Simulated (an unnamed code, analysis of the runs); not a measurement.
# Scatterers in a linear In chain, part 3 of 3

Which defect blocks the current most, and in which spin?

unnamed code; DFT PBE, plane waves, PAW; relaxation of a chain's period (the session's first sound run).

So far, transmission at the energy nearest the Fermi level, one spin: step 5 (transmission between the leads, 13 atoms, defect Li placed at the side, bridge …) 1.38; step 8 (transmission, 14 atoms, defect CC set into the chain) 1.19.

## Step 11: Transmission between the leads, 13 atoms, defect F placed at the side, top site

This step: DFT PBE, plane waves, PAW; transmission of a junction in a chain (unnamed code).

File input.yaml:

```yaml
crystal:
  lattice:
    - [7.5, 0.0, 0.0]
    - [0.0, 7.5, 0.0]
    - [0.0, 0.0, 34.7072662114]
  atoms:
    - { symbol: In, position: [0.5, 0.5, 0.0] }
    - { symbol: In, position: [0.5, 0.5, 0.083333333] }
    - { symbol: In, position: [0.5, 0.5, 0.166666667] }
    - { symbol: In, position: [0.5, 0.5, 0.25] }
    - { symbol: In, position: [0.5, 0.3363179373, 0.3275645437] }
    - { symbol: In, position: [0.5, 0.4845966646, 0.4097348233] }
    - { symbol: In, position: [0.5, 0.4753288892, 0.5] }
    - { symbol: In, position: [0.5, 0.4845966646, 0.5902651767] }
    - { symbol: In, position: [0.5, 0.3363179373, 0.6724354563] }
    - { symbol: In, position: [0.5, 0.5, 0.75] }
    - { symbol: In, position: [0.5, 0.5, 0.833333333] }
    - { symbol: In, position: [0.5, 0.5, 0.916666667] }
    - { symbol: F, position: [0.5, 0.7509771253, 0.5] }
kpoints:
  mp_grid: { grid: [1, 1, 4] }
scf:
  occupations: { method: fermi_dirac, width: 0.05 }
hamiltonian:
  xc: pbe
output:
  transmission:
    e_range: [-2, 2]
    de: 0.035
    kmesh: [1, 1]
    reduced_basis: true
    leads: [[11, 0]]
  dos: { projected: true, e_range: [-4, 3] }
  write_potential: true
  write_density: true
  volumetric_format: npy
```

Run with:

```sh
$ dft run input.yaml --threads 4 --pin off --max-ram 8192MiB --backend cpu --events-out ev --progress --plain --runs-dir out
```

It took 37 s on 4 threads of Intel Xeon Platinum 8488C (Sapphire Rapids), shared host; peak memory 2.5 GiB; 2.2 min of CPU time.

This step gave:

```yaml
energy_at_zero_smearing: -67968.8280 eV
transmission_at_the_energy_nearest_the_fermi_level_one_spin: 1.048
step_of_the_lead_s_hamiltonian: 5.8 meV
conductance_of_the_junction: 1.046 G₀
```

Transmission, one spin against energy, zero at the Fermi level:

| energy (eV) | transmission, one spin |
| --- | --- |
| -2.000 | 0.219 |
| -1.790 | 0.0211 |
| -1.615 | 0 |
| -1.405 | 0 |
| -1.195 | 0.124 |
| -0.985 | 0.179 |
| -0.810 | 0.251 |
| -0.600 | 0.616 |
| -0.495 | 0.999 |
| -0.390 | 0.505 |
| -0.215 | 0.0840 |
| -0.005 | 1.05 |
| 0.205 | 1.28 |
| 0.415 | 1.36 |
| 0.590 | 1.47 |
| 0.800 | 1.61 |
| 1.010 | 1.60 |
| 1.185 | 1.61 |
| 1.395 | 1.62 |
| 1.605 | 1.61 |
| 1.815 | 1.67 |

The open channels of the lead, one spin by energy, zero at the Fermi level:

| energy (eV) | open channels of the lead, one spin |
| --- | --- |
| -2.00 | 1 |
| -1.90 | 1 |
| -1.79 | 1 |
| -1.69 | 0 |
| -1.58 | 0 |
| -1.48 | 0 |
| -1.37 | 0 |
| -1.23 | 1 |
| -1.12 | 1 |
| -1.02 | 1 |
| -0.92 | 1 |
| -0.81 | 1 |
| -0.70 | 1 |
| -0.60 | 1 |
| -0.49 | 1 |
| -0.39 | 1 |
| -0.28 | 1 |
| -0.18 | 1 |
| -0.07 | 3 |
| -0.01 | 3 |
| 0.07 | 3 |
| 0.17 | 3 |
| 0.28 | 3 |
| 0.38 | 3 |
| 0.48 | 3 |
| 0.59 | 3 |
| 0.69 | 3 |
| 0.80 | 3 |
| 0.91 | 3 |
| 1.01 | 3 |
| 1.11 | 3 |
| 1.22 | 3 |
| 1.36 | 3 |
| 1.47 | 3 |
| 1.57 | 3 |
| 1.68 | 3 |
| 1.78 | 3 |
| 1.89 | 3 |
| 1.99 | 3 |

Projected DOS an atom over height of the atomic layer and energy from the Fermi level. Layers: In In In In In In InF In In In In In (hydrogen named only where alone); broadened by a Gaussian of 0.15 eV, since few k-points sample the long cell.

Values in states/eV, 22 rows by 12 columns, each cell a mean:
```
0.84 1.01 0.87 0.95 1.36 1.44 0.42 1.44 1.36 0.95 0.87 1.01
0.94 1.05 0.96 1.04 1.06 1.95 0.43 1.95 1.06 1.04 0.96 1.05
0.93 1.11 0.89 1.10 1.09 1.86 0.40 1.86 1.09 1.10 0.89 1.11
1.42 1.11 1.19 1.33 1.05 2.14 0.38 2.14 1.05 1.33 1.19 1.11
1.36 1.24 1.45 1.29 1.08 1.62 0.34 1.62 1.08 1.29 1.45 1.24
1.95 2.11 2.21 1.90 2.09 1.89 0.32 1.89 2.09 1.90 2.21 2.11
2.28 2.29 2.25 1.99 1.81 1.31 0.21 1.31 1.81 1.99 2.25 2.29
0.61 0.61 0.61 0.71 0.81 0.65 0.25 0.65 0.81 0.71 0.61 0.61
0.14 0.15 0.18 0.35 0.53 0.47 0.23 0.47 0.53 0.35 0.18 0.15
0.37 0.36 0.35 0.37 0.40 0.27 0.12 0.27 0.40 0.37 0.35 0.36
0.30 0.29 0.28 0.29 0.29 0.19 0.09 0.19 0.29 0.29 0.28 0.29
0.03 0.03 0.03 0.03 0.03 0.02 0.01 0.02 0.03 0.03 0.03 0.03
0.00 0.00 0.00 0.00 0.01 0.00 0.01 0.00 0.01 0.00 0.00 0.00
0.11 0.11 0.10 0.11 0.12 0.08 0.13 0.08 0.12 0.11 0.10 0.11
0.37 0.36 0.34 0.35 0.38 0.27 0.41 0.27 0.38 0.35 0.34 0.36
0.31 0.30 0.29 0.30 0.33 0.33 0.72 0.33 0.33 0.30 0.29 0.30
0.21 0.21 0.19 0.20 0.21 0.31 0.81 0.31 0.21 0.20 0.19 0.21
0.15 0.15 0.16 0.18 0.17 0.15 0.34 0.15 0.17 0.18 0.16 0.15
0.29 0.32 0.36 0.41 0.38 0.26 0.59 0.26 0.38 0.41 0.36 0.32
0.19 0.20 0.21 0.24 0.24 0.22 2.03 0.22 0.24 0.24 0.21 0.20
0.26 0.24 0.22 0.25 0.31 0.30 4.08 0.30 0.31 0.25 0.22 0.24
0.43 0.38 0.34 0.41 0.52 0.40 1.94 0.40 0.52 0.41 0.34 0.38
```
Columns: height of the atomic layer (Å) from 0 to 31.8 (not evenly spaced); rows upwards: energy from the Fermi level (eV) from -3.98 to 1.47.

The conductance is 1.05 G₀, with 3 channels a spin open in the lead. The lead's Hamiltonian steps by 5.8 meV, which the program lets pass, though it counts in the error estimate.

## Step 12: Conductance and thermopower from T(E), 13 atoms

This step: Landauer integrals over the computed T(E), interpolated linearly between its energies (analysis of the runs above).

This step gave:

* conductance at 300 K, interpolated from T(E): 1.044 G₀
* thermopower at 300 K: -13.44 μV/K
* Lorenz number over L0: 0.9430

T(E) held rigid; rough near sharp steps of T(E). Conductance at 300 K against shift of the leads' level:

| shift of the leads' level (eV) | conductance at 300 K (G₀) |
| --- | --- |
| -1.30 | 0.0240 |
| -1.15 | 0.137 |
| -1.00 | 0.177 |
| -0.90 | 0.208 |
| -0.75 | 0.312 |
| -0.60 | 0.634 |
| -0.45 | 0.800 |
| -0.30 | 0.218 |
| -0.20 | 0.200 |
| -0.05 | 0.933 |
| 0.10 | 1.19 |
| 0.25 | 1.30 |
| 0.40 | 1.36 |
| 0.55 | 1.44 |
| 0.65 | 1.52 |
| 0.80 | 1.61 |
| 0.95 | 1.61 |
| 1.10 | 1.60 |
| 1.25 | 1.62 |
| 1.35 | 1.62 |
| 1.50 | 1.61 |
| 1.65 | 1.62 |

T(E) held rigid; rough near sharp steps of T(E). The thermopower at 300 K by shift of the leads' level:

| shift of the leads' level (eV) | thermopower at 300 K (μV/K) |
| --- | --- |
| -1.30 | -193 |
| -1.20 | -45.4 |
| -1.15 | -22.3 |
| -1.05 | -10.5 |
| -1.00 | -10.5 |
| -0.90 | -14.5 |
| -0.80 | -22.4 |
| -0.75 | -27.8 |
| -0.65 | -37.4 |
| -0.60 | -35.7 |
| -0.50 | -0.536 |
| -0.40 | 55.7 |
| -0.35 | 72.4 |
| -0.25 | 11.9 |
| -0.20 | -107 |
| -0.10 | -46.0 |
| 0.00 | -13.4 |
| 0.05 | -9.22 |
| 0.15 | -4.96 |
| 0.20 | -3.63 |
| 0.30 | -2.22 |
| 0.35 | -2.12 |
| 0.45 | -2.79 |
| 0.55 | -3.75 |
| 0.60 | -3.94 |
| 0.70 | -3.16 |
| 0.75 | -2.26 |
| 0.85 | -0.374 |
| 0.95 | 0.498 |
| 1.00 | 0.453 |
| 1.10 | -0.109 |
| 1.15 | -0.372 |
| 1.25 | -0.428 |
| 1.35 | 0.0920 |
| 1.40 | 0.331 |
| 1.50 | 0.234 |
| 1.55 | -0.109 |
| 1.65 | -0.943 |

The two levels move by half the bias each and T(E) is held rigid. Current from the zero-bias T(E) against bias:

| bias (V) | current from the zero-bias T(E) (μA) |
| --- | --- |
| 0.000 | 0 |
| 0.100 | 8.05 |
| 0.200 | 15.8 |
| 0.300 | 22.9 |
| 0.400 | 28.9 |
| 0.500 | 34.5 |
| 0.600 | 40.3 |
| 0.700 | 46.5 |
| 0.800 | 53.5 |
| 0.900 | 61.5 |
| 1.000 | 70.2 |
| 1.100 | 79.0 |
| 1.200 | 87.5 |
| 1.300 | 95.5 |
| 1.400 | 103 |
| 1.500 | 111 |
| 1.600 | 118 |
| 1.700 | 125 |
| 1.800 | 132 |
| 1.900 | 139 |
| 2.000 | 146 |

The thermopower is -13.4 μV/K. The Lorenz ratio is 0.94, where the Wiedemann-Franz law gives 1. Moving the level by up to 0.1 eV either way gives -46 to -6.7 μV/K.

## Step 13: A repeat with changed settings

This step: DFT PBE, plane waves, PAW; transmission of a junction in a chain; changed: scf.mixing.preconditioner = "ldos", basis.ecutwfc = "400 eV" (unnamed code).

System of this step: linear In chain, Li placed at the side, bridge site. The cell holds 13 atoms: 12 In and 1 Li. Its edges and angles: a = 7.500 Å, b = 7.500 Å, c = 34.707 Å, α = 90.0°, β = 90.0°, γ = 90.0°. Regions: held atoms, 7 atoms (7 In); free atoms, 6 atoms (5 In and 1 Li). Vacuum lies along a. The structure's axis is c.

The atoms of the transmission run (Li placed at the side, bridge site) are kept and the input is varied, to see whether the result depends on it. The ELF is not written this time.

input.yaml, the sections that differ from step 11:

```yaml
crystal:
  lattice:
    - [7.5, 0.0, 0.0]
    - [0.0, 7.5, 0.0]
    - [0.0, 0.0, 34.7072662114]
  atoms:
    - { symbol: In, position: [0.5, 0.5, 0.0] }
    - { symbol: In, position: [0.5, 0.5, 0.083333333] }
    - { symbol: In, position: [0.5, 0.5, 0.166666667] }
    - { symbol: In, position: [0.5, 0.5, 0.25] }
    - { symbol: In, position: [0.5, 0.3836495176, 0.3388014088] }
    - { symbol: In, position: [0.5, 0.4839938617, 0.4241423393] }
    - { symbol: In, position: [0.5, 0.3144340135, 0.5000887626] }
    - { symbol: In, position: [0.5, 0.4822084166, 0.5762529194] }
    - { symbol: In, position: [0.5, 0.3811235278, 0.6615382064] }
    - { symbol: In, position: [0.5, 0.5, 0.75] }
    - { symbol: In, position: [0.5, 0.5, 0.833333333] }
    - { symbol: In, position: [0.5, 0.5, 0.916666667] }
    - { symbol: Li, position: [0.5, 0.6931347514, 0.5001402379] }
scf:
  occupations: { method: fermi_dirac, width: 0.05 }
  mixing: { preconditioner: ldos }
basis:
  ecutwfc: "400 eV"
# kpoints, hamiltonian, output: as in step 11
```

Run time: 53 s. Hardware: 4 threads; peak memory 2.3 GiB; 3.2 min of CPU time.

Numbers from this step:

- energy at zero smearing: -67364.0469 eV
- transmission at the energy nearest the Fermi level, one spin: 1.384
- step of the lead's Hamiltonian: 14.7 meV
- conductance of the junction: 1.402 G₀

The transmission, one spin by energy, zero at the Fermi level:

| energy (eV) | transmission, one spin |
| --- | --- |
| -2.000 | 0.0492 |
| -1.790 | 0.00402 |
| -1.615 | 0 |
| -1.405 | 0 |
| -1.195 | 0.0196 |
| -0.985 | 4.8e-4 |
| -0.810 | 0.0536 |
| -0.600 | 0.333 |
| -0.460 | 0.483 |
| -0.390 | 0.390 |
| -0.215 | 0.191 |
| -0.005 | 1.38 |
| 0.205 | 1.60 |
| 0.415 | 2.09 |
| 0.590 | 2.44 |
| 0.625 | 2.46 |
| 0.800 | 1.60 |
| 1.010 | 2.08 |
| 1.115 | 2.19 |
| 1.185 | 2.18 |
| 1.395 | 2.03 |
| 1.605 | 1.95 |
| 1.815 | 1.96 |

Open channels of the lead, one spin against energy, zero at the Fermi level:

(Unchanged from step 11.)

It took 53 s against 47 s for the run it varies, and the conductance is 1.40 G₀ against 1.40 G₀.

Side by side:

| quantity | this run | the run it varies | difference |
| --- | --- | --- | --- |
| transmission at the energy nearest the Fermi level, one spin | 1.3841 | 1.3841 | -1.3e-5 |

## Step 14: Outcome

```
conductance of the perfect wire                 : 3.00 G₀
conductance, Li placed at the side, bridge site : 1.40 G₀
thermopower, Li placed at the side, bridge site : -1.95 μV/K
conductance, CC set into the chain              : 1.15 G₀
thermopower, CC set into the chain              : -10.1 μV/K
conductance, F placed at the side, top site     : 1.05 G₀
thermopower, F placed at the side, top site     : -13.4 μV/K
```

In words: The lowest conductance comes with F placed at the side, top site (1.05 G₀) and the highest with Li placed at the side, bridge site (1.40 G₀). With Li placed at the side, bridge site, 47 % of the conductance of that run's own lead (3.00 G₀) is left. With CC set into the chain, 38 % of the conductance of that run's own lead (3.00 G₀) is left. With F placed at the side, top site, 35 % of the conductance of that run's own lead (3.00 G₀) is left. Transport is coherent and elastic here: the atoms are frozen, so scattering by vibrations plays no part. With Li placed at the side, bridge site and F placed at the side, top site several atoms of the wire itself moved far in the relaxation, so the changed stretch between the held leads may scatter as well as the defect. Adsorbates are named by the site where they were placed; the distances after each relaxation show where they ended. The free region is short: held atoms still bear up to 0.5 eV/Å after a relaxation, and in that cell it isn't centred on the defect. The box is narrow for bonds this long, so the chain feels its sideways images. The adsorbed Li moved by 1.5 Å in the relaxation, so the site named is where it was put. A cell with an odd number of electrons ran without spin; a level of the scatterer near the Fermi level could split if spin were allowed. The program marked the mesh across the current as unconverged (a run): one point across may be too few, as where atoms come near their images or a face has no vacuum. The lead's cell of one atom keeps the chain straight and evenly spaced; a zigzag or dimerised form may lie lower.

[Logs are printed without paths, hosts, clocks, repeated set-up lines and the standing remarks that a program may print on its own settings, such as how far it seeks lower states.]

[Hosts, paths, dates, database ids (printed as entryN), source tags and the programs' standing remarks are cut or masked in the printed files.]
